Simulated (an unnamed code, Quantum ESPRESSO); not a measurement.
# 1T-SnI2, 1 layer: simulated STM images, part 4 of 4

What would a tunnelling microscope show on 1T-SnI2, 1 layer at either bias?

Quantum ESPRESSO 7.5; plane-wave DFT, PBE, GBRV ultrasoft pseudopotentials; geometry and cross-check by the unnamed code with PAW datasets.

So far. Step 2 (Relaxation with the unnamed code): The relaxation lowers the energy by 1237 meV an atom. Step 4 (Potential by pp.x): The vacuum is flat to 0.1 meV/Å, so its level is well defined. Inside the slab the curve depends on the local part of the pseudopotentials; only the vacuum level has a meaning of its own.

## 11. SCF with pw.x, with degauss = 0.005

How much does a setting matter? One run is repeated with a change.

Level of this step: plane-wave DFT, PBE, GBRV ultrasoft pseudopotentials (Quantum ESPRESSO 7.5).

The input, scf.w0.in:

```
&control
  prefix = 'scf.w0'
  outdir = './out'
  pseudo_dir = './pseudo'
  calculation = 'scf'
  tprnfor = .true.
/
&system
  ibrav = 0
  nat = 3
  ntyp = 2
  ecutwfc = 40
  ecutrho = 200
  occupations = 'smearing'
  smearing = 'gaussian'
  degauss = 0.005
/
&electrons
  conv_thr = 1e-07
  mixing_beta = 0.4
  electron_maxstep = 120
  mixing_mode = 'local-TF'
/
ATOMIC_SPECIES
  I   126.9045  i_pbe_v1.uspp.F.UPF
  Sn  118.7100  sn_pbe_v1.4.uspp.F.UPF
CELL_PARAMETERS angstrom
  4.59000000001699 0.00000000000000 0.00000000000000
  -2.29500000000849 3.97505660338529 0.00000000000000
  0.00000000000000 0.00000000000000 17.78885438200000
ATOMIC_POSITIONS crystal
  I   0.666666666667 0.333333333333 0.396415435237
  Sn  0.000000000000 0.000000000000 0.500000000000
  I   0.333333333333 0.666666666667 0.603584564763
K_POINTS automatic
  6 6 1 0 0 0
```

On the command line:

```sh
> OMP_NUM_THREADS=1 mpirun -n 2 pw.x -nk 2 -in scf.w0.in > scf.w0.out
```

Log:

```text
[banner, memory and clock lines left out]
Program PWSCF v.7.5 starts
[citation notice left out]

[...]
Message from routine setup:
[...]
bravais-lattice index     =            0
     lattice parameter (alat)  =       8.6738  a.u.
     unit-cell volume          =    2190.2848 (a.u.)^3
     number of atoms/cell      =            3
     number of atomic types    =            2
     number of electrons       =        28.00
     number of Kohn-Sham states=           18
     kinetic-energy cutoff     =      40.0000  Ry
     charge density cutoff     =     200.0000  Ry
     scf convergence threshold =      1.0E-07
     mixing beta               =       0.4000
     number of iterations used =            8  local-TF  mixing
     Exchange-correlation=  SLA  PW   PBX  PBC
                           (   1   4   3   4   0   0   0)

[...]
PseudoPot. # 1 for I  read from file:
     ./pseudo/i_pbe_v1.uspp.F.UPF
     Pseudo is Ultrasoft + core correction, Zval =  7.0
     Generated by new atomic code, or converted to UPF format
     Using radial grid of  893 points,  6 beta functions with:
                l(1) =   0
                l(2) =   0
                l(3) =   1
                l(4) =   1
                l(5) =   2
                l(6) =   2
     Q(r) pseudized with  8 coefficients,  rinner =    1.500   1.500   1.500
                                                       1.500   1.500

     PseudoPot. # 2 for Sn read from file:
     ./pseudo/sn_pbe_v1.4.uspp.F.UPF
     Pseudo is Ultrasoft + core correction, Zval = 14.0
     Generated by new atomic code, or converted to UPF format
     Using radial grid of  891 points,  6 beta functions with:
                l(1) =   0
                l(2) =   0
                l(3) =   1
                l(4) =   1
                l(5) =   2
                l(6) =   2
     Q(r) pseudized with  8 coefficients,  rinner =    1.350   1.350   1.350
                                                       1.350   1.350

     atomic species   valence    mass     pseudopotential
     I                 7.00   126.90450     I ( 1.00)
     Sn               14.00   118.71000     Sn( 1.00)

     12 Sym. Ops., with inversion, found

[...]
number of k points=     7  Gaussian smearing, width (Ry)=  0.0050
[...]
Dense  grid:   104785 G-vectors     FFT dimensions: (  40,  40, 160)

     Smooth grid:    74793 G-vectors     FFT dimensions: (  36,  36, 135)

     Check: negative core charge=   -0.000002

     Initial potential from superposition of free atoms

     starting charge      26.9997, renormalised to      28.0000

     negative rho (up, down):  1.968E-04 0.000E+00
     Starting wfcs are   17 randomized atomic wfcs +    1 random wfcs

     Self-consistent Calculation

     iteration #  1     ecut=    40.00 Ry     beta= 0.40
     Davidson diagonalization with overlap
     ethr =  1.00E-02,  avg # of iterations =  5.7

     Threshold (ethr) on eigenvalues was too large:
     Diagonalizing with lowered threshold

     Davidson diagonalization with overlap
     ethr =  9.96E-04,  avg # of iterations =  1.6

     negative rho (up, down):  2.067E-05 0.000E+00

     total energy              =    -290.72842610 Ry
     estimated scf accuracy    <       0.30711369 Ry

     iteration #  2     ecut=    40.00 Ry     beta= 0.40
[...]
negative rho (up, down):  2.413E-06 0.000E+00

[...]
total energy              =    -290.61440596 Ry
     estimated scf accuracy    <       0.17578665 Ry

     iteration #  3     ecut=    40.00 Ry     beta= 0.40
[...]
negative rho (up, down):  1.130E-07 0.000E+00

[...]
total energy              =    -290.65718005 Ry
     estimated scf accuracy    <       0.00870771 Ry

     iteration #  4     ecut=    40.00 Ry     beta= 0.40
[...]
negative rho (up, down):  2.164E-08 0.000E+00

[...]
total energy              =    -290.65722290 Ry
     estimated scf accuracy    <       0.00195626 Ry

     iteration #  5     ecut=    40.00 Ry     beta= 0.40
[...]
negative rho (up, down):  1.757E-07 0.000E+00

[...]
total energy              =    -290.65725589 Ry
     estimated scf accuracy    <       0.00040511 Ry

     iteration #  6     ecut=    40.00 Ry     beta= 0.40
[...]
negative rho (up, down):  1.861E-06 0.000E+00

[...]
total energy              =    -290.65723882 Ry
     estimated scf accuracy    <       0.00057326 Ry

     iteration #  7     ecut=    40.00 Ry     beta= 0.40
[...]
negative rho (up, down):  1.819E-06 0.000E+00

[...]
total energy              =    -290.65740202 Ry
     estimated scf accuracy    <       0.00001022 Ry

     iteration #  8     ecut=    40.00 Ry     beta= 0.40
[...]
negative rho (up, down):  2.637E-05 0.000E+00

[...]
total energy              =    -290.65740253 Ry
     estimated scf accuracy    <       0.00000307 Ry

     iteration #  9     ecut=    40.00 Ry     beta= 0.40
[...]
negative rho (up, down):  4.024E-05 0.000E+00

[...]
total energy              =    -290.65740278 Ry
     estimated scf accuracy    <       0.00000070 Ry

     iteration # 10     ecut=    40.00 Ry     beta= 0.40
[...]
negative rho (up, down):  6.482E-05 0.000E+00

[...]
total energy              =    -290.65740286 Ry
     estimated scf accuracy    <       0.00000018 Ry

     iteration # 11     ecut=    40.00 Ry     beta= 0.40
[...]
negative rho (up, down):  6.791E-05 0.000E+00

[...]
End of self-consistent calculation

          k = 0.0000 0.0000 0.0000 (  9325 PWs)   bands (ev):

   -23.1630 -23.1608 -23.1608 -23.1591 -23.1591 -14.3448 -13.9344  -8.0378
    -3.6736  -3.4846  -3.4846  -3.3089  -3.3089  -2.7420  -0.3065   0.5641
     0.5641   2.8695

          k = 0.0000 0.1925 0.0000 (  9375 PWs)   bands (ev):

   -23.1627 -23.1619 -23.1604 -23.1593 -23.1584 -14.2514 -13.8875  -8.1226
    -4.3168  -3.8352  -3.8115  -3.6004  -3.2555  -2.3802   0.1771   0.7442
     0.8071   3.2042

[...]
the Fermi energy is    -1.2169 ev

!    total energy              =    -290.65740290 Ry
     estimated scf accuracy    <       0.00000002 Ry
     smearing contrib. (-TS)   =      -0.00000000 Ry
     internal energy E=F+TS    =    -290.65740290 Ry

     The total energy is F=E-TS. E is the sum of the following terms:
     one-electron contribution =    -524.53574248 Ry
     hartree contribution      =     269.64727234 Ry
     xc contribution           =    -139.67468370 Ry
     ewald contribution        =     103.90575094 Ry

     convergence has been achieved in  11 iterations

     negative rho (up, down):  6.791E-05 0.000E+00

     Forces acting on atoms (cartesian axes, Ry/au):

     atom    1 type  1   force =     0.00000000    0.00000000    0.00073566
     atom    2 type  2   force =     0.00000000   -0.00000000    0.00000000
     atom    3 type  1   force =     0.00000000    0.00000000   -0.00073566

     Total force =     0.001040     Total SCF correction =     0.000121
     SCF correction compared to forces is large: reduce conv_thr to get better values

[...]
```

Beside the run it was changed from:

| quantity | this run | unchanged run | difference |
| --- | --- | --- | --- |
| free energy (eV) | -3954.595 | -3954.595 | 0 |
| SCF iterations | 11 | 11 |  |

The free energy moves by +0 meV an atom.

## 12. Results

| Quantity | Value |
| --- | --- |
| corrugation, 0 to 1 eV, current set at 3.5 Å | 0.16 Å |
| corrugation, 0 to 2.2 eV, current set at 2.5 Å | 0.85 Å |
| corrugation, 0 to 2.2 eV, current set at 3.5 Å | 0.49 Å |

**Reading.** The largest range of heights, 0.85 Å, belongs to the window 0 to 2.2 eV. The window from -1 to 0 eV holds almost no states: it lies in the gap. For empty states (0 to 1 eV) the brightest point lies 2.7 Å, in the plane, from a top I atom, and the map's contrast (largest over least) is 2.4. Corrugations from the two codes differ by at most 0.13 Å; the cause was not traced. The images are Tersoff-Hamann maps for an s-wave tip at heights below those of a real microscope, with no tip-induced band bending. The Fermi level lies inside the gap, where the smearing puts it; windows count from there. Spin-orbit coupling is left out; depending on the atoms that carry the levels of interest, it can split and shift them by tens to hundreds of meV.

[Logs are printed without paths, hosts, clocks, repeated set-up lines and the standing remarks that a program may print on its own settings, such as how far it seeks lower states.]

[Hosts, paths, dates, database ids (printed as entryN), source tags and the programs' standing remarks are cut or masked in the printed files.]

[Maps of the electrostatic potential energy from the unnamed code leave out the sawtooth potential of an applied field or a dipole correction, so their vacuum need not be flat; planar profiles and work functions include it.]
